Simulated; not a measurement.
# Calculated records

```
! title: Cs2CaSnBr6 (Ca on 50 % of the Sn sites, one arrangement): unfolded bands
! method: DFT, r2SCAN, plane-wave PAW, default files, scalar-relativistic
! program: unnamed code
! settings of one run: cutoff 500 eV, 4×4×4 k-mesh, Fermi-Dirac occupations, smearing width 0.02 eV, photon energies (21.2, 40.8, 600, 1486.7, 5950) eV, gaussian fwhm 0.6 eV, lorentzian fwhm at zero 0.1 eV, lorentzian slope 0.03 eV per eV, sample temperature 300 K, light linear, emission gaussian fwhm 0.3 eV, DOS method Gaussian, spectral half width 0.2 eV, supercell matrix ([1, -1, -1], [-1, 1, -1], [1, 1, 1]), primitive lattice ([5.790128, 0.0, 0.0], [0.0, 5.790128, 0.0], [0.0, 0.0, 5.790128]) Å, paw
! cost: 3 runs, 6.5 min in all on 8 threads of Arm Neoverse N1, shared host (the runs of this entry)
! notes: The structure was built from a prototype and need not be the compound’s stable phase. The program’s warnings: gradients without spin orbit. At 1486.7 eV the valence spectrum has its highest listed peaks within 13 eV at 2.2 eV (Br 4p) and 8.3 eV (Cs 5p), and the deeper Sn 4d line at 22.0 eV is higher still (without the spin–orbit splitting that a measurement shows). Spin–orbit coupling is left out, which matters for the heavy atoms here. Semilocal Kohn–Sham gaps are too small.
! least gap of the main run, on its meshes and path: 2.23 eV
! valence top among the solved points: -0.07 eV, weight 0.53 at (0.50, 0.00, 0.67) of the small cell's zone
! conduction bottom among the solved points: 2.23 eV, weight 0.61 at (0.50, 0.50, 0.50) of the small cell's zone
! weight of the stored levels near the edges (6 eV each way at most) held by levels of under half a state: 16 %, in 12.6 levels a point
! strongest listed peak within 13 eV of the zero, at 1486.7 eV: 2.2 eV binding, mostly Br 4p
! strongest listed peak within 13 eV of the zero, at 21.2 eV: 2.2 eV binding, mostly Br 4p
CELL_PARAMETERS angstrom
5.79013 -5.79013 -5.79013
-5.79013 5.79013 -5.79013
5.79013 5.79013 5.79013
ATOMIC_POSITIONS crystal
Cs 0.50000 0.50000 0.00000
Cs 0.00000 0.00000 0.00000
Cs 0.00000 0.50000 0.50000
Cs 0.50000 0.00000 0.50000
Ca 0.50000 0.50000 0.50000
Sn 0.00000 0.00000 0.50000
Ca 0.00000 0.50000 0.00000
Sn 0.50000 0.00000 0.00000
Br 0.25000 0.50000 0.25000
Br 0.75000 0.00000 0.25000
Br 0.75000 0.50000 0.75000
Br 0.25000 0.00000 0.75000
Br 0.74641 0.74641 0.50000
Br 0.25359 0.25359 0.50000
Br 0.24641 0.74641 0.00000
Br 0.75359 0.25359 0.00000
Br 0.50000 0.25359 0.25359
Br 0.00000 0.74641 0.24641
Br 0.00000 0.25359 0.75359
Br 0.50000 0.74641 0.74641
```

[Logs are printed without paths, hosts, clocks, repeated set-up lines and the standing remarks that a program may print on its own settings, such as how far it seeks lower states.]

[Hosts, paths, dates, database ids (printed as entryN), source tags and the programs' standing remarks are cut or masked in the printed files.]

[Maps of the electrostatic potential energy from the program leave out the sawtooth potential of an applied field or a dipole correction, so their vacuum need not be flat; work functions include it.]
